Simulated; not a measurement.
# The (110) face of zinc-blende SiC (18-atom slab): surface electronic structure, part 3 of 3

How far below the vacuum do the levels of the (110) face of zinc-blende SiC (18-atom slab) lie, and where along the normal do they sit?

DFT, PBEsol, plane-wave PAW, scalar-relativistic; PAW set soft_1.

So far: The structure; Relaxation; Layer-resolved bands, DOS and potential.

### 3. Layer-resolved bands, DOS and potential (continued)

This run's widths, added to any smearing of the DOS itself: Gaussian 0.35 eV, Lorentzian 0.1 eV. Table of intensity by binding energy, zero at the valence-band maximum; values in % of the maximum within 13 eV:

| binding energy (eV) | 21.2 eV | 150 eV | 1253.6 eV | 1486.7 eV | 5950 eV |
| --- | --- | --- | --- | --- | --- |
| -1 | 0.882 | 0.835 | 0.325 | 0.300 | 0.178 |
| 0 | 24.9 | 21.8 | 5.96 | 5.35 | 2.57 |
| 1 | 28.0 | 22.8 | 7.04 | 6.32 | 3.00 |
| 2 | 82.5 | 71.1 | 24.7 | 22.1 | 10.3 |
| 3 | 88.7 | 89.6 | 37.7 | 34.4 | 18.5 |
| 4 | 69.3 | 80.1 | 42.9 | 40.1 | 25.9 |
| 5 | 48.6 | 62.2 | 39.0 | 37.0 | 26.3 |
| 6 | 36.8 | 54.5 | 40.0 | 38.4 | 29.7 |
| 7 | 33.5 | 56.8 | 53.3 | 52.3 | 46.8 |
| 8 | 38.5 | 58.4 | 67.3 | 67.3 | 67.1 |
| 9 | 4.22 | 7.03 | 6.87 | 6.76 | 6.14 |
| 10 | 0.637 | 3.27 | 2.81 | 2.69 | 1.94 |
| 11 | 8.81 | 91.6 | 76.0 | 72.0 | 47.2 |
| 12 | - | 92.5 | 92.3 | 89.3 | 69.5 |
| 13 | - | 56.2 | 61.8 | 60.3 | 50.3 |
| 14 | - | 45.9 | 54.6 | 53.7 | 47.2 |
| 15 | - | 27.0 | 36.0 | 35.7 | 33.1 |
| 16 | - | 3.86 | 5.78 | 5.78 | 5.60 |
| 17 | - | 0.452 | 0.515 | 0.506 | 0.443 |

Maxima picked by a test of local sharpness, so broad peaks and shoulders can be missing; peaks within 0.45 eV of a curve's cut are left out. Valence peaks, by row, the first 40 of 45 rows:

```
photon energy (eV)  binding energy (eV)  height (% of the maximum within 13 eV)  main shell  its share (%)
              21.2                7.555                                   54.73        C 2p          92.83
              21.2                5.155                                   51.19        C 2p          94.03
              21.2                3.555                                   82.24        C 2p          95.99
              21.2                2.555                                     100        C 2p          97.12
              21.2                1.905                                   82.72        C 2p          97.83
              21.2                0.405                                   75.46        C 2p          98.12
               150                14.65                                   33.54        C 2s          52.87
               150                13.96                                   46.79        C 2s          53.87
               150                11.51                                     100        C 2s          68.46
               150                7.455                                   87.11        C 2p          33.05
               150                5.805                                   58.54        C 2p           38.1
               150                5.155                                   66.81        C 2p           41.3
               150                3.605                                   88.56        C 2p          50.92
               150                2.605                                   94.68        C 2p          59.04
               150                0.405                                   63.74        C 2p          73.16
              1254                14.65                                   41.94       Si 3s          57.95
              1254                13.96                                   55.39       Si 3s          52.76
              1254                12.46                                   92.35        C 2s          47.64
              1254                11.65                                   94.62        C 2s          57.08
              1254                7.555                                     100       Si 3s           75.7
              1254                5.905                                   41.03       Si 3s           42.5
              1254                5.155                                   42.48       Si 3s          37.95
              1254                4.305                                   44.62       Si 3p          37.03
              1254                3.655                                   43.12       Si 3p          47.35
              1254                2.855                                   38.06       Si 3p             52
              1254                0.455                                   16.85        C 2s           38.1
              1487                14.65                                   41.45       Si 3s          60.34
              1487                13.96                                   54.48       Si 3s          55.25
              1487                12.46                                   89.84        C 2s          46.14
              1487                11.65                                   91.02        C 2s          55.93
              1487                7.555                                     100       Si 3s             78
              1487                5.905                                   39.31       Si 3s          45.63
              1487                5.155                                    40.3       Si 3s          41.17
              1487                4.305                                   41.99       Si 3s          37.32
              1487                3.655                                   39.89       Si 3p          45.82
              1487                2.905                                   34.71       Si 3p           50.8
              1487                0.455                                   15.07        C 2s          39.89
              5950                14.65                                   37.58       Si 3s           75.8
              5950                13.96                                   47.83       Si 3s          71.96
              5950                12.51                                   72.98       Si 3s          61.84
```

The planar mean, electrostatic potential oscillates, so the rows of the table below give means over windows of 1.63 Å about each position, cut where the curve ends. Its maxima inside the range that stand out by 2 % of the span (Å: eV): 7.8: -6.67, 9.5: -3.05, 10.9: -3.85, 12.6: -3.65, 14.1: -3.65, 15.7: -3.85, 17.2: -3.05, 18.8: -6.67. Its minima: 7.2: -9.01, 8.6: -10.2, 10.2: -9.78, 11.8: -9.81, 13.3: -9.87, 14.8: -9.81, 16.4: -9.78, 18.1: -10.2, 19.4: -9.01.

From the valence-band maximum. Planar mean, electrostatic potential against z; means over each step:

z (Å), planar mean, electrostatic potential (eV) and a bar from the least value:
```
     0.81        5.5 ##############################
     2.44        5.5 ##############################
     4.07        5.5 ##############################
     5.71        4.6 ############################
     7.33       -6.5 ####
     8.96       -7.3 ##
    10.59       -7.1 ###
    12.22       -7.2 ##
    13.85       -7.3 ##
    15.48       -7.3 ##
    17.11       -7.0 ###
    18.75       -8.3 
    20.38        1.4 #####################
    22.00        5.5 ##############################
    23.64        5.5 ##############################
    25.27        5.5 ##############################
```

The intensity has structure finer than the step of the table below, so its rows give means over 1 eV, whole bins alone (the curve runs from -17.7 to 1.42 eV). Peaks (eV: height): C K -7.6: 52.9, -2.6: 100.0, -0.4: 60.1; C K, E along x -7.6: 58.9, -2.6: 102; C K, E along y -7.5: 54.2, -2.6: 99.0, -0.5: 77.9; C K, E along z -7.6: 46.1, -2.6: 98.6, -0.4: 89.7; Si K-beta -11.5: 60.2, -3.6: 100.0.

Shapes are the site's partial DOS without matrix elements, which overweights lines from ligand s bands. Intensity against emission energy less the core level's binding energy, zero at the valence-band maximum; means over each step; 7 of 9 lines; values in % of the unpolarised maximum:

| emission energy less the core level's binding energy (eV) | C K | C K, E along x | C K, E along y | C K, E along z | Si K-beta | Si K-beta, E along x | Si K-beta, E along y |
| --- | --- | --- | --- | --- | --- | --- | --- |
| -17 | 0.0619 | 0.0625 | 0.0613 | 0.0619 | 1.38 | 1.45 | 1.37 |
| -16 | 0.253 | 0.229 | 0.228 | 0.300 | 4.05 | 4.15 | 3.99 |
| -15 | 1.48 | 1.38 | 1.38 | 1.69 | 14.1 | 14.7 | 14.1 |
| -14 | 3.03 | 2.97 | 2.94 | 3.19 | 26.4 | 28.4 | 26.8 |
| -13 | 4.28 | 4.20 | 4.33 | 4.31 | 39.7 | 42.9 | 41.1 |
| -12 | 4.73 | 4.56 | 4.57 | 5.05 | 55.5 | 60.4 | 56.0 |
| -11 | 2.57 | 2.38 | 2.32 | 3.00 | 50.0 | 57.6 | 49.1 |
| -10 | 0.609 | 0.692 | 0.577 | 0.557 | 13.5 | 16.4 | 12.2 |
| -9 | 6.74 | 9.06 | 7.05 | 4.12 | 15.7 | 19.2 | 14.9 |
| -8 | 38.6 | 43.0 | 39.8 | 33.0 | 38.0 | 39.6 | 36.5 |
| -7 | 34.5 | 37.5 | 34.0 | 32.1 | 39.4 | 38.8 | 39.0 |
| -6 | 33.5 | 36.9 | 33.5 | 30.1 | 49.7 | 50.6 | 50.4 |
| -5 | 50.2 | 52.8 | 50.4 | 47.3 | 73.4 | 73.4 | 74.7 |
| -4 | 71.2 | 77.1 | 69.9 | 66.8 | 93.1 | 93.4 | 95.0 |
| -3 | 90.0 | 92.7 | 87.2 | 90.0 | 97.6 | 96.2 | 95.4 |
| -2 | 85.2 | 88.4 | 82.1 | 85.0 | 68.5 | 67.4 | 66.0 |
| -1 | 43.8 | 36.6 | 50.1 | 44.7 | 27.0 | 25.6 | 24.4 |
| 0 | 28.9 | 6.51 | 34.6 | 45.7 | 11.0 | 9.29 | 8.73 |

Window up to 5.1 eV. Shell moments, by row:

```
element  shell  occupied states an atom  centre of occupied part (eV)  rms width of occupied part (eV)  centre up to the window's top (eV)  rms width up to the window's top (eV)
     Si     3s                   0.9632                        -9.529                            3.713                               -7.48                                  5.924
     Si     3p                    2.027                        -6.556                            4.063                              -3.775                                  5.626
      C     2s                    1.157                        -10.49                            3.532                              -8.451                                  5.919
      C     2p                    3.759                        -4.074                            2.732                              -3.394                                   3.41
```

The spectra weight each projected shell by its atomic cross section (Dirac–Hartree–Slater) and angular factor, for unpolarised light with the analyser at 45° from the beam. Broadening, on top of any smearing of the DOS itself: a Gaussian of 0.35 eV and a Lorentzian of 0.1 eV plus 0 times the binding energy (full widths), Fermi edge at 20 K. Each atom is damped by exp[−depth/(λ cos θ)], θ = 0° from the normal, λ from the universal curve. Curves are cut 10 eV under the photon energy, above any shell that the free atom's threshold puts out of reach, or at the lower edge of the window: 11.2 eV at 21.2 eV, 17.7 eV at 150 eV, 17.7 eV at 1253.6 eV, 17.7 eV at 1486.7 eV and 17.7 eV at 5950 eV. Dipole terms alone, which is rough above 3 keV; no background, satellites or final-state effects.

How the area divides among the shells (%):

```csv
shell,21.2 eV,150 eV,1253.6 eV,1486.7 eV,5950 eV
Si 3s,0.6,12.7,42.5,45.4,66.4
Si 3p,2.4,23.7,19.8,18.4,8.1
C 2s,2.4,31.5,32.8,32.1,24.7
C 2p,94.6,32.0,5.0,4.1,0.8
```

Regions along c: top from 17.2 to 23.5 Å, middle from 11.0 to 15.6 Å.

States with weight above 0.08 nearest the zero at Γ of the zone, within the window kept, -7.9 to 5.8 eV (levels that the program groups as degenerate share a row):

```
E (eV)  weight, total  weight, top  weight, middle
 -1.44           1.00         0.14            0.46
 -1.40           1.00         0.17            0.52
 -1.38           1.00         0.31            0.30
 -1.00           1.00         0.30            0.26
 -0.73           1.00         0.17            0.22
 -0.61           1.00         0.04            0.66
 -0.45           1.00         0.38            0.08
 -0.39           1.00         0.30            0.21
  1.11           1.00         0.17            0.42
  1.75           1.00         0.30            0.12
```

States with weight above 0.08 nearest the zero at Y of the zone, within the window kept, -7.9 to 5.8 eV (levels that the program groups as degenerate share a row):

```csv
E (eV),"weight, total","weight, top","weight, middle"
-2.06,1.00,0.32,0.32
-2.03,1.00,0.21,0.12
-1.90,1.00,0.13,0.06
-1.84,1.00,0.07,0.72
-1.79,1.00,0.08,0.49
-1.78,1.00,0.11,0.73
-1.68,1.00,0.06,0.36
-0.56,1.00,0.43,0.03
-0.52,1.00,0.44,0.03
2.17,1.00,0.43,0.05
```

States with weight above 0.08 nearest the zero at S of the zone, within the window kept, -7.9 to 5.8 eV (levels that the program groups as degenerate share a row):

| E (eV) | weight, total | weight, top | weight, middle |
| --- | --- | --- | --- |
| -2.77 | 1.00 | 0.31 | 0.31 |
| -2.74 | 1.00 | 0.22 | 0.30 |
| -2.30 | 1.00 | 0.18 | 0.46 |
| -1.97 | 1.00 | 0.27 | 0.18 |
| -1.93 | 1.00 | 0.08 | 0.63 |
| -1.78 | 1.00 | 0.13 | 0.46 |
| -0.13 | 1.00 | 0.43 | 0.04 |
| 0.00 | 1.00 | 0.41 | 0.05 |
| 1.58 | 1.00 | 0.45 | 0.03 |
| 1.69 | 1.00 | 0.45 | 0.04 |

The largest force component on a free atom is 0.007 eV/Å, so the atoms are at rest for these settings too.

### 4. Results

```yaml
ionisation_potential: 5.51 eV
electron_affinity_kohn_sham: 5.32 eV
```

What this shows: The valence top of the (110) face of zinc-blende SiC (18-atom slab) lies 5.51 eV below the vacuum and the lowest empty level 5.32 eV. Only the strongest levels a point were stored, too few to count surface states. At 21.2 eV the valence spectrum has its highest listed peaks within 10.8 eV at 0.4 eV (C 2p), 1.9 eV (C 2p), 2.6 eV (C 2p), 3.6 eV (C 2p) and 7.6 eV (C 2p). At 1486.7 eV the valence spectrum has its highest listed peaks within 13 eV at 4.3 eV (mixed, Si 3s leading), 5.2 eV (mixed, Si 3s leading), 7.6 eV (Si 3s), 11.7 eV (C 2s) and 12.5 eV (mixed, C 2s leading). The shell named is the one with most of the intensity, cross sections included, not always the one with most states there. In the main run, from 1486.7 eV towards hard X-rays the Si 3s share grows by 21 points, as its cross section falls more slowly with photon energy than those of the shells it gains on. The slab's own atoms span 12.3 Å, so bulk bands appear as a few quantum-well levels, and states of the two faces can mix. The affinity uses the Kohn–Sham gap, which is too small, so the true affinity is lower and the true ionisation potential usually higher.

Run times and hardware (PBEsol, SiC, 18 atoms, k-mesh 8×6×1, cutoff 420 eV), all on 4 threads of Intel Xeon at 2.50GHz (Skylake/Cascade Lake), shared host:

| run | wall time |
| --- | --- |
| relaxation of atoms | 2.2 min |
| SCF, states at listed k-points and DOS | 71 s |

[Logs are printed without paths, hosts, clocks, repeated set-up lines and the standing remarks that a program may print on its own settings, such as how far it seeks lower states.]

[Hosts, paths, dates, database ids (printed as entryN), source tags and the programs' standing remarks are cut or masked in the printed files.]

[Maps of the electrostatic potential energy from the program leave out the sawtooth potential of an applied field or a dipole correction, so their vacuum need not be flat; work functions include it.]
